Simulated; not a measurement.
Entries from a set of simulations; values are calculated unless marked as measured.

## Simulated STM of Cu(110)-(2x1)-N added row

The cell holds 10 atoms: 9 Cu and 1 N. Cell: a = 3.610 Å, b = 5.105 Å, c = 22.205 Å, α = 90.0°, β = 90.0°, γ = 90.0°. Vacuum lies along c.

```yaml
method: plane-wave DFT, PBE-D3(BJ), built-in PAW; Tersoff-Hamann images (and 1 further level or step)
program: unnamed code
settings_of_one_run: cutoff 420 eV, 16×12×1 k-mesh, Fermi-Dirac occupations, smearing width 0.05 eV, surface Cu(110)-(2x1)-N added row, biases (-0.2, -0.7, -1.5, 0.2, 0.7, 1.5) V, heights (3.5) Å
cost: 4 runs, 3 min in all on 4 threads of Intel Xeon 6975P-C (Granite Rapids), shared host (the runs of this entry)
notes: The program’s warnings: published levels not confirmed and xc potential rough in thin density. The in-plane cell was held at the value typed in, not relaxed.
work_function: 5.18 eV
filled_states_sample_bias_minus_0p2_v_setpoint_the_mean_density_at_3p5_a: corrugation 0.90 Å, highest over N
filled_states_sample_bias_minus_0p7_v_setpoint_the_mean_density_at_3p5_a: corrugation 0.79 Å, highest over Cu
filled_states_sample_bias_minus_1p5_v_setpoint_the_mean_density_at_3p5_a: corrugation 0.80 Å, highest over Cu
empty_states_sample_bias_plus_0p2_v_setpoint_the_mean_density_at_3p5_a: corrugation 0.83 Å, highest over N
empty_states_sample_bias_plus_0p7_v_setpoint_the_mean_density_at_3p5_a: corrugation 0.83 Å, highest over Cu
empty_states_sample_bias_plus_1p5_v_setpoint_the_mean_density_at_3p5_a: corrugation 0.89 Å, highest over Cu
```

The bright spots lie over N or, by bias and height, over Cu in the filled states and over N or, by bias and height, over Cu in the empty states, with corrugations from 0.79 to 0.90 Å. Between 3 and 5 Å the density falls as exp(−2κz) with κ from 1.21 to 1.37 Å⁻¹, so the current drops by a factor of 11 to 15 per ångström.

[Logs are printed without paths, hosts, clocks, repeated set-up lines and the standing remarks that a program may print on its own settings, such as how far it seeks lower states.]

[Hosts, paths, dates, database ids (printed as entryN), source tags and the programs' standing remarks are cut or masked in the printed files.]
